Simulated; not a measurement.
# Polarity and tunnelling in Ru/BeO/Pd, part 5 of 6

Both polarities of the barrier in Ru/BeO/Pd, relaxed and compared. The lower electrode is Ru hcp(0001), the upper one Pd fcc(111); the barrier is BeO wurtzite(0001) (whole bilayers). In the first transport cell, after relaxation, the nearest pair of electrode and barrier is Ru–O at 2.15 Å, along the normal, at the lower face and Pd–Be at 2.39 Å, along the normal, at the upper one. All share a net of side 2.71 Å, which strains the lower electrode by -0.4 %, the upper one by -2.7 % and the barrier by +0.0 %, against typed lattice constants near PBE's. The first steps treat the bulk electrodes alone.

PBE DFT, plane waves, PAW files (the session's first sound run).

So far, transmission at the Fermi level (a spin, zone mean): step 5 (transmission over a wide range of energy, polarity O face on the lower …) 5.5e-5; step 6 (conductance, polarity O face on the lower electrode, gap between the electrodes …) 5.4e-5.

### 8. Transmission over a wide range of energy, polarity Be face on the lower electrode, gap between the electrodes 12 Å

This step: PBE DFT, plane waves, PAW files; ballistic transmission by layer matching between semi-infinite leads.

System of this step: Ru/BeO/Pd. The cell holds 27 atoms: 11 Ru, 4 Be, 4 O and 8 Pd. Its edges and angles: a = 2.710 Å, b = 2.710 Å, c = 63.837 Å, α = 90.0°, β = 90.0°, γ = 120.0°. Regions: left electrode, 11 atoms (11 Ru); barrier, 8 atoms (4 Be and 4 O); right electrode, 8 atoms (8 Pd). Vacuum lies along c.

A wide window again for the changed junction, to set beside the first polarity.

input.yaml

```yaml
crystal:
  lattice:
    - [2.71, 0.0, 0.0]
    - [-1.355, 2.3469288443, 0.0]
    - [0.0, 0.0, 63.836552189]
  atoms:
    - { symbol: Ru, position: [0.33333333, 0.66666667, 0.109655045] }
    - { symbol: Ru, position: [0.0, 0.0, 0.143385527] }
    - { symbol: Ru, position: [0.33333333, 0.66666667, 0.177116009] }
    - { symbol: Ru, position: [0.0, 0.0, 0.2108464911] }
    - { symbol: Ru, position: [0.33333333, 0.66666667, 0.2445769731] }
    - { symbol: Ru, position: [0.0, 0.0, 0.2783074552] }
    - { symbol: Ru, position: [0.33333333, 0.66666667, 0.3120379372] }
    - { symbol: Ru, position: [0.0, 0.0, 0.3457684193] }
    - { symbol: Ru, position: [0.33333333, 0.66666667, 0.3794989013] }
    - { symbol: Ru, position: [0.0, 0.0, 0.4132293834] }
    - { symbol: Ru, position: [0.33333333, 0.66666667, 0.4462535527] }
    - { symbol: Be, position: [0.33333333, 0.66666667, 0.4888652057] }
    - { symbol: O, position: [0.66666667, 0.33333333, 0.4961663179] }
    - { symbol: Be, position: [0.66666667, 0.33333333, 0.5234596575] }
    - { symbol: O, position: [0.33333333, 0.66666667, 0.5308675922] }
    - { symbol: Be, position: [0.33333333, 0.66666667, 0.5580488466] }
    - { symbol: O, position: [0.66666667, 0.33333333, 0.5654711] }
    - { symbol: Be, position: [0.66666667, 0.33333333, 0.592827546] }
    - { symbol: O, position: [0.33333333, 0.66666667, 0.599628054] }
    - { symbol: Pd, position: [0.33333333, 0.66666667, 0.634186145] }
    - { symbol: Pd, position: [0.66666667, 0.33333333, 0.6705611447] }
    - { symbol: Pd, position: [0.0, 0.0, 0.7071917797] }
    - { symbol: Pd, position: [0.33333333, 0.66666667, 0.7438224148] }
    - { symbol: Pd, position: [0.66666667, 0.33333333, 0.7804530499] }
    - { symbol: Pd, position: [0.0, 0.0, 0.8170836849] }
    - { symbol: Pd, position: [0.33333333, 0.66666667, 0.85371432] }
    - { symbol: Pd, position: [0.66666667, 0.33333333, 0.890344955] }
kpoints:
  mp_grid: { grid: [12, 12, 1] }
scf:
  occupations: { method: fermi_dirac, width: 0.1 }
  max_iter: 150
hamiltonian:
  xc: pbe
output:
  transmission:
    kmesh: [18, 18]
    e_range: [-3, 3]
    de: 0.1
    leads: [[4, 6], [23, 24]]
  dos: { projected: true, e_range: [-6, 5], de: 0.05 }
  write_potential: true
  write_density: true
  volumetric_format: npy
```

The run is started by

```console
$ dft run input.yaml --threads 4 --pin off --max-ram 12288MiB --backend cpu --events-out ev --progress --plain --runs-dir out
```

Numbers of over 12 decimals in the logs are rounded to 6 here.

The program printed:

```text
[...]
Crystal: 27 atoms, lattice volume = 406.012 Å³
Basis set: ecut = 420 eV, 8007 PW (Γ)
Bands: 212, of which v1, the nominal top of the filled ones, is band 176 counted from 1 (175 counted from 0)
Symmetry: 6 space group operations
[...]
k-points: 19 of 144 (time reversal used)
[...]
SCF iter   1: F=—  HF=-123101.696155 eV  |F-HF|=—  |Δ(HF+E_count)|=         —  Δρ=5.68e-2  dr2=3.09e3  ethr=1.77e-3  ⟨swp⟩=6.9  Hψ=16426  notcnv=0  defer=76
[...]
SCF iter  15: F=-123097.443024 eV  HF=-123097.443024 eV  |F-HF|=5.79e-8  |Δ(HF+E_count)|=   6.58e-9  Δρ=1.99e-6  dr2=6.23e-8  ethr=2.84e-11  ⟨swp⟩=12.4  Hψ=12390  notcnv=0
SCF 1 converged in 15 iterations: F = -123097.443024 eV  dr2 = 6.23e-8
[...]
transmission: 237 of 2368 steps passed
transmission: 474 of 2368 steps passed
[...]
transmission: 2368 of 2368 steps passed
[...]
SCF converged after 15 iterations
Free energy (F): -123097.443024 eV
[...]
Internal energy: -123096.609394 eV  (E = F + TS)
E sigma→0 (E₀):  -123097.026209 eV
Entropy (-TS):   -0.833630 eV (-30.875 meV/atom)
Fermi energy:    14.570881 eV
[...]
--- Band table (eV; the first three rows and the last of 19) ---
  k-point 0: bands = [... 172 lower, 13.6102, 13.6424, 13.6424, 13.8665, 13.8665, 13.8873, 13.9723, 13.9723, ... 32 higher]
  k-point 1: bands = [... 172 lower, 13.4789, 13.5298, 13.5723, 13.6424, 13.6927, 13.8192, 13.8582, 13.8661, ... 32 higher]
  k-point 2: bands = [... 172 lower, 13.3496, 13.3975, 13.4166, 13.5316, 13.6017, 13.6118, 13.6198, 13.8516, ... 32 higher]
  k-point 18: bands = [... 172 lower, 14.5774, 14.7918, 14.8058, 15.1700, 15.3628, 15.5602, 15.5613, 15.6252, ... 32 higher]
--- Transmission ---
  basis      : 55 plane waves across, 64 finite elements along
  points     : 37, standing for a mesh of 18 x 18
[...]
channels       : 1.413580e0 a spin
[...]
slowest decay  : 0.0887 /Å at (0.2778, 0.1667)
[...]
channels       : 9.567901e-1 a spin
[...]
slowest decay  : 0.0301 /Å at (0.2222, 0.1667)
  junction   : crystal 0 to crystal 1, 17.39 to 47.95 Å
    transmission   : 2.343631e-4 a spin
[...]
```

Wall time 2.8 min (4 threads of Arm Neoverse V2, shared host); peak memory 3 GiB; 10 min of CPU time.

This step gave:

```
free energy                                         : -123097.4430 eV
Fermi energy                                        : 14.57 eV
transmission at the Fermi level (a spin, zone mean) : 2.34e-4
channels of the lower lead                          : 1.414
channels of the upper lead                          : 0.9568
potential step in the lower lead                    : 48.7 meV
potential step in the upper lead                    : 9.6 meV
```

One spin. Transmission, zone mean against energy, zero at the Fermi level:

| energy (eV) | transmission, zone mean |
| --- | --- |
| -3.00 | 0.0153 |
| -2.80 | 0.0377 |
| -2.60 | 0.0381 |
| -2.40 | 0.0168 |
| -2.30 | 0.0356 |
| -2.20 | 0.00977 |
| -2.00 | 0.00377 |
| -1.80 | 0.00241 |
| -1.60 | 0.00125 |
| -1.30 | 4.9e-4 |
| -1.10 | 3.4e-4 |
| -0.90 | 2.8e-4 |
| -0.70 | 2.9e-4 |
| -0.50 | 5.3e-4 |
| -0.30 | 2.6e-4 |
| -0.10 | 2.1e-4 |
| 0.00 | 2.3e-4 |
| 0.10 | 2.7e-4 |
| 0.30 | 4.3e-5 |
| 0.50 | 3.4e-5 |
| 0.70 | 2.6e-5 |
| 0.90 | 3.2e-5 |
| 1.10 | 3.0e-5 |
| 1.30 | 3.4e-5 |
| 1.60 | 4.6e-5 |
| 1.80 | 3.6e-5 |
| 2.00 | 4.6e-5 |
| 2.20 | 4.0e-5 |
| 2.40 | 4.2e-5 |
| 2.60 | 4.3e-5 |
| 2.80 | 8.0e-5 |
| 3.00 | 8.5e-5 |

One spin. The open channels, zone mean by energy, zero at the Fermi level:

```
energy (eV)  lower lead  upper lead
      -3.00        1.49        1.35
      -2.80        1.77        1.51
      -2.70        1.70        1.81
      -2.50        1.66        1.83
      -2.40        1.53        1.73
      -2.20        1.64        1.85
      -2.00        1.46        1.86
      -1.90        1.49        1.83
      -1.70        1.76        1.86
      -1.50        1.73        1.90
      -1.40        1.79        1.85
      -1.20        1.55        1.99
      -1.10        1.51        1.91
      -0.90        1.40        1.81
      -0.70        1.58        1.83
      -0.60        1.60        1.74
      -0.40        1.45        1.80
      -0.20        1.41        1.67
      -0.10        1.38        1.40
       0.00        1.41       0.957
       0.10        1.43       0.883
       0.20        1.30       0.633
       0.40        1.43       0.485
       0.60        1.45       0.519
       0.70        1.54       0.537
       0.90        1.75       0.574
       1.10        1.83       0.574
       1.20        1.96       0.620
       1.40        2.12       0.639
       1.50        1.69       0.657
       1.70        1.54       0.694
       1.90       0.556       0.694
       2.00       0.574       0.694
       2.20       0.574       0.713
       2.40       0.648       0.731
       2.50       0.630       0.731
       2.70       0.759       0.787
       2.80       0.759       0.787
       3.00       0.759       0.787
```

Transmission over k1 and k2. At 0.0000 eV from the Fermi level; zeros and values more than six decades under the largest are shown at that floor.

log10 of the mean of each cell; the least values stand at a floor. Values, 12 rows by 16 columns:
```
-3.9 -3.5 -3.8 -4.3 -8.1 -8.1 -4.2 -3.8 -3.5 -3.8 -4.1 -5.3 -4.1 -4.3 -5.5 -4.1
-4.2 -3.9 -4.7 -5.2 -5.1 -5.9 -5.6 -4.8 -4.4 -4.0 -4.1 -4.7 -5.5 -8.1 -8.1 -5.2
-4.9 -8.1 -5.2 -4.5 -4.5 -4.8 -4.7 -4.6 -4.4 -4.7 -6.0 -5.4 -4.1 -4.3 -6.1 -3.9
-4.5 -8.1 -6.2 -5.2 -4.8 -4.0 -3.7 -3.7 -4.0 -4.6 -5.4 -6.7 -5.6 -4.6 -5.1 -5.3
-4.1 -3.9 -5.4 -4.9 -4.5 -3.7 -3.3 -2.6 -2.6 -3.5 -4.0 -4.9 -5.0 -4.2 -4.0 -3.9
-3.6 -3.5 -4.4 -4.6 -4.6 -3.8 -3.3 -2.2 -2.3 -2.4 -3.5 -4.1 -4.5 -4.8 -3.9 -3.5
-4.0 -3.9 -3.9 -4.5 -4.8 -4.7 -3.8 -3.4 -2.3 -2.4 -3.3 -3.7 -4.6 -4.8 -5.4 -3.7
-4.4 -4.4 -4.5 -4.4 -6.1 -5.6 -4.8 -4.0 -3.5 -3.4 -3.5 -3.9 -4.7 -5.4 -6.4 -4.4
-4.7 -4.2 -5.7 -4.4 -4.4 -5.8 -5.6 -4.7 -4.7 -4.5 -4.5 -4.8 -4.6 -4.7 -5.6 -8.1
-4.4 -4.2 -8.1 -4.5 -4.4 -4.6 -4.2 -4.8 -4.7 -4.7 -5.3 -5.2 -4.6 -4.8 -5.7 -4.1
-4.2 -4.4 -5.8 -4.5 -4.5 -5.5 -4.2 -3.7 -3.7 -4.1 -4.6 -8.1 -8.1 -4.6 -3.9 -3.5
-3.7 -4.0 -4.5 -4.3 -4.4 -4.6 -4.2 -3.9 -3.5 -3.8 -4.3 -4.7 -5.0 -4.3 -4.0 -3.7
```
Columns: k1 (b1) from -0.5 to 0.444; rows upwards: k2 (b2) from -0.5 to 0.444.

Open channels of the lower lead over k1 and k2. At 0.0000 eV from the Fermi level.

Ten even steps from '_' (0.00) to '@' (3.00):
```
@@@@@@--______--@@@@@@--------------
--@@@@--________--@@@@--------------
------------------------------------
--____--************--____----------
--____--**************--____--------
--____--****************--____------
----__--******************--__------
@@@@----********@@@@********----@@@@
@@@@@@--********@@@@@@********--@@@@
@@@@@@----********@@@@********----@@
--------__--******************--__--
--------____--****************--____
----------____--**************--____
------------____--************--____
------------------------------------
----------------@@@@--________--@@@@
@@--------------@@@@@@--______--@@@@
@@@@------------@@@@@@------------@@
```
Columns: k1 (b1) from -0.5 to 0.444; rows upwards: k2 (b2) from -0.5 to 0.444.

Open channels of the upper lead over k1 and k2. At 0.0000 eV from the Fermi level.

Values, 12 rows by 16 columns, each cell a mean:
```
1.59 1.07 1.22 1.00 0.81 0.67 0.93 1.00 1.37 1.52 1.00 0.85 0.67 0.67 0.67 0.96
1.00 1.07 1.22 1.00 0.81 0.67 0.93 1.00 1.30 1.00 1.00 0.85 0.30 0.00 0.00 0.89
1.00 0.93 0.78 1.00 1.00 1.00 1.00 1.00 1.00 1.00 0.89 0.81 1.00 0.56 0.07 0.89
1.00 0.78 0.33 1.00 1.00 1.00 1.00 1.00 1.00 1.00 0.89 0.52 0.70 1.00 0.74 0.96
1.30 1.00 1.00 1.00 1.00 1.00 1.00 1.00 1.00 1.00 1.00 1.00 1.00 1.00 1.00 1.30
1.30 1.15 1.44 1.00 1.00 1.00 1.00 1.00 1.00 1.00 1.00 1.00 1.00 1.00 1.52 1.37
1.67 1.52 1.00 1.00 1.00 1.00 1.00 1.00 1.00 1.00 1.00 1.00 1.00 1.00 1.00 1.00
1.00 1.00 1.00 1.00 0.63 0.78 1.00 1.00 1.00 1.00 1.00 1.00 1.00 1.00 0.48 0.93
1.00 0.78 0.22 0.81 1.00 0.56 0.85 1.00 1.00 1.00 1.00 1.00 1.00 1.00 0.48 0.93
1.00 0.78 0.00 0.15 0.70 1.00 1.00 1.00 1.00 1.00 1.00 1.00 1.00 1.00 1.00 1.00
1.30 0.85 0.33 0.33 0.33 0.78 1.00 1.30 1.59 1.00 0.78 0.33 0.70 1.00 1.52 1.07
1.37 1.52 1.00 1.00 1.00 1.00 1.00 1.89 1.07 1.52 1.00 1.00 1.00 1.00 1.00 1.59
```
Columns: k1 (b1) from -0.5 to 0.444; rows upwards: k2 (b2) from -0.5 to 0.444.

Projected DOS an atom over height of the atomic layer and energy from the Fermi level. Layers: Ru Ru Ru Ru Ru Ru Ru Ru Ru Ru Ru Be O Be O Be O BeO Pd Pd Pd Pd Pd Pd Pd Pd; projections on atoms miss part of the total, and the computed bands can run out at the top of the range; a column is the mean of 2 neighbouring layers, the last of those left over.

Ten even steps from '0' (0.00 states/eV) to '9' (2.27 states/eV), each cell a mean:
```
0000000000000
0000000000000
0000000000000
1000000000000
1111100000000
1111100000000
3444410000000
7878720000000
6555520000000
5333430003223
4333320007999
5443430007769
5555530008888
8766650007768
7677640009899
6777630017888
3333410037887
6665630267666
5555521348888
6445522437884
5766713231110
2555503220000
```
Columns: height of the atomic layer (Å) from 8.08 to 55.7 (not evenly spaced); rows upwards: energy from the Fermi level (eV) from -6 to 5.05.

At the Fermi level the transmission is 2.3e-4, as a zone mean for one spin on this coarse mesh. At the Fermi level the layers of this cell's barrier hold from 1.8e-4 to 0.099 states an eV and atom. In the worse lead the potential repeats within 49 meV, which the program flags as too much for a lead, so G carries that doubt.

### 9. Conductance on a fine mesh, polarity Be face on the lower electrode, gap between the electrodes 12 Å

The conductance of the changed junction, on the mesh and energies of the first conductance run.

input.yaml: that of step 8 with these lines changed.

```diff
@@ -42,9 +42,5 @@
   transmission:
-    kmesh: [18, 18]
-    e_range: [-3, 3]
-    de: 0.1
+    kmesh: [36, 36]
+    e_range: [-0.26, 0.27]
+    de: 0.0375
     leads: [[4, 6], [23, 24]]
-  dos: { projected: true, e_range: [-6, 5], de: 0.05 }
-  write_potential: true
-  write_density: true
-  volumetric_format: npy
```

The program printed:

```text
[...]
Crystal: 27 atoms, lattice volume = 406.012 Å³
Basis set: ecut = 420 eV, 8007 PW (Γ)
Bands: 212, of which v1, the nominal top of the filled ones, is band 176 counted from 1 (175 counted from 0)
Symmetry: 6 space group operations
[...]
k-points: 19 of 144 (time reversal used)
[...]
SCF iter   1: F=—  HF=-123101.696155 eV  |F-HF|=—  |Δ(HF+E_count)|=         —  Δρ=5.68e-2  dr2=3.09e3  ethr=1.77e-3  ⟨swp⟩=6.9  Hψ=16426  notcnv=0  defer=76
[...]
SCF iter  15: F=-123097.443024 eV  HF=-123097.443024 eV  |F-HF|=5.79e-8  |Δ(HF+E_count)|=   6.58e-9  Δρ=1.99e-6  dr2=6.23e-8  ethr=2.84e-11  ⟨swp⟩=12.4  Hψ=12390  notcnv=0
SCF 1 converged in 15 iterations: F = -123097.443024 eV  dr2 = 6.23e-8
[...]
transmission: 801 of 8001 steps passed
transmission: 1601 of 8001 steps passed
[...]
transmission: 8001 of 8001 steps passed
SCF converged after 15 iterations
Free energy (F): -123097.443024 eV
[...]
Internal energy: -123096.609394 eV  (E = F + TS)
E sigma→0 (E₀):  -123097.026209 eV
Entropy (-TS):   -0.833630 eV (-30.875 meV/atom)
Fermi energy:    14.570881 eV
[...]
--- Band table (eV; the first three rows and the last of 19) ---
  k-point 0: bands = [... 172 lower, 13.6102, 13.6424, 13.6424, 13.8665, 13.8665, 13.8873, 13.9723, 13.9723, ... 32 higher]
  k-point 1: bands = [... 172 lower, 13.4789, 13.5298, 13.5723, 13.6424, 13.6927, 13.8192, 13.8582, 13.8661, ... 32 higher]
  k-point 2: bands = [... 172 lower, 13.3496, 13.3975, 13.4166, 13.5316, 13.6017, 13.6118, 13.6198, 13.8516, ... 32 higher]
  k-point 18: bands = [... 172 lower, 14.5774, 14.7918, 14.8058, 15.1700, 15.3628, 15.5602, 15.5613, 15.6252, ... 32 higher]
--- Transmission ---
  basis      : 55 plane waves across, 63 finite elements along
  points     : 127, standing for a mesh of 36 x 36
[...]
filled         : 8.4 meV over the level at which it is neutral
    channels       : 1.344136e0 a spin
[...]
slowest decay  : 0.0534 /Å at (0.3056, 0.0000)
[...]
filled         : 17.6 meV over the level at which it is neutral
    channels       : 1.007716e0 a spin
[...]
slowest decay  : 0.0128 /Å at (0.2222, 0.1389)
  junction   : crystal 0 to crystal 1, 17.39 to 47.95 Å
    transmission   : 2.422319e-4 a spin
[...]
resistance     : 3.2195e0 Ω µm² beyond half of each lead's own
```

It took 4.9 min on 4 threads; peak memory 2.5 GiB; 14 min of CPU time.

Numbers from this step:

```yaml
transmission_at_the_fermi_level_a_spin_zone_mean: 2.42e-4
channels_of_the_lower_lead: 1.344
channels_of_the_upper_lead: 1.008
junction_conductance: 3.11e11 S/m²
error_estimates_by_source_in_the_log_s_order: 2.8, 216.5, 28.5, 77.9, 1 %
resistance_area_product_beyond_the_leads: 3.220 Ω um²
```

One spin. Table of transmission, zone mean by energy, zero at the Fermi level:

```csv
energy (eV),"transmission, zone mean"
-0.260,2.8e-4
-0.223,3.5e-4
-0.185,3.1e-4
-0.147,5.8e-4
-0.110,4.4e-4
-0.072,2.3e-4
-0.035,2.3e-4
0.003,2.4e-4
0.040,3.1e-4
0.077,3.9e-4
0.115,1.8e-4
0.152,2.3e-4
0.190,1.6e-4
0.228,2.4e-4
0.265,2.0e-4
```

One spin. The open channels, zone mean by energy, zero at the Fermi level:

```csv
energy (eV),lower lead,upper lead
-0.260,1.43,1.81
-0.223,1.42,1.70
-0.185,1.48,1.58
-0.147,1.46,1.47
-0.110,1.43,1.34
-0.072,1.39,1.28
-0.035,1.35,1.15
0.003,1.34,1.01
0.040,1.31,0.961
0.077,1.31,0.934
0.115,1.40,0.864
0.152,1.37,0.853
0.190,1.35,0.769
0.228,1.33,0.704
0.265,1.32,0.552
```

Transmission over k1 and k2. At 0.0025 eV from the Fermi level; zeros and values more than six decades under the largest are shown at that floor.

log10 of the mean of each cell; the least values stand at a floor. Values, 12 rows by 16 columns:
```
-3.7 -3.6 -3.1 -3.3 -5.7 -4.6 -3.2 -3.1 -3.6 -3.8 -4.3 -4.2 -4.0 -4.2 -4.6 -3.9
-4.2 -3.1 -4.6 -4.5 -5.6 -6.5 -4.8 -4.5 -3.5 -3.3 -4.3 -5.2 -5.5 -8.1 -5.4 -5.3
-4.7 -3.3 -4.6 -4.7 -4.7 -5.3 -5.2 -4.8 -4.6 -3.6 -3.6 -4.2 -4.1 -4.8 -4.9 -3.9
-4.7 -8.1 -6.2 -5.0 -4.9 -4.0 -3.8 -3.9 -4.3 -5.0 -5.7 -7.7 -4.6 -4.3 -5.3 -4.2
-4.2 -3.2 -5.0 -5.2 -4.4 -3.6 -3.3 -3.3 -3.4 -3.7 -4.6 -5.3 -3.9 -3.3 -4.3 -3.9
-3.6 -3.1 -4.6 -4.6 -4.7 -3.6 -3.3 -2.3 -2.4 -2.9 -3.6 -4.6 -4.6 -3.5 -3.3 -3.6
-3.8 -3.6 -3.2 -4.4 -4.8 -4.3 -3.5 -2.9 -2.4 -2.7 -3.4 -4.0 -4.8 -4.8 -3.2 -3.5
-4.3 -4.3 -4.3 -3.3 -6.1 -5.5 -4.5 -3.7 -3.4 -3.4 -3.5 -4.0 -5.3 -5.7 -3.4 -3.7
-4.1 -4.8 -5.2 -4.1 -5.8 -7.0 -5.3 -4.8 -4.5 -4.2 -4.3 -4.8 -4.8 -5.3 -8.1 -5.1
-4.1 -4.3 -8.1 -4.3 -4.1 -4.5 -3.2 -4.6 -4.6 -4.9 -5.4 -5.1 -4.6 -4.8 -3.4 -3.7
-4.4 -5.1 -5.4 -4.8 -5.2 -5.1 -4.2 -3.1 -3.5 -3.1 -3.6 -8.1 -3.9 -3.2 -3.0 -3.5
-3.7 -4.0 -4.9 -3.9 -4.1 -4.9 -4.0 -3.8 -3.6 -4.0 -4.2 -4.9 -4.8 -4.1 -3.9 -3.6
```
Columns: k1 (b1) from -0.5 to 0.472; rows upwards: k2 (b2) from -0.5 to 0.472.

G = 3.1e11 S/m² (1/G = 3.22 Ω µm²), 4.7 times the step before of this kind. Apart from band edges and resonances, the largest error estimate is 78 %, from the leads' potential steps. For edges and narrow resonances that could lie between the energies solved the program puts 216 %, while dropping every other energy moves G by 2.8 %. In the worse lead the potential repeats within 49 meV, which the program flags as too much for a lead, so G carries that doubt.

### 10. Electroresistance

This step: Tunnel electroresistance (G_up - G_down) / G_down from the conductances of both polarities, PBE DFT, plane waves, PAW files.

No new run: the two polarities are divided.

Numbers from this step:

- conductance, first polarity (S/m²): 6.55e10
- conductance, second polarity (S/m²): 3.11e11
- electroresistance: -79 %

The two conductances carry error estimates of up to 40 % and 78 %, and more for resonances between the energies solved, which the ratio inherits.

(Part 5 of 6 ends here.)

[Logs are printed without paths, hosts, clocks, repeated set-up lines and the standing remarks that a program may print on its own settings, such as how far it seeks lower states.]

[Hosts, paths, dates, database ids (printed as entryN), source tags and the programs' standing remarks are cut or masked in the printed files.]
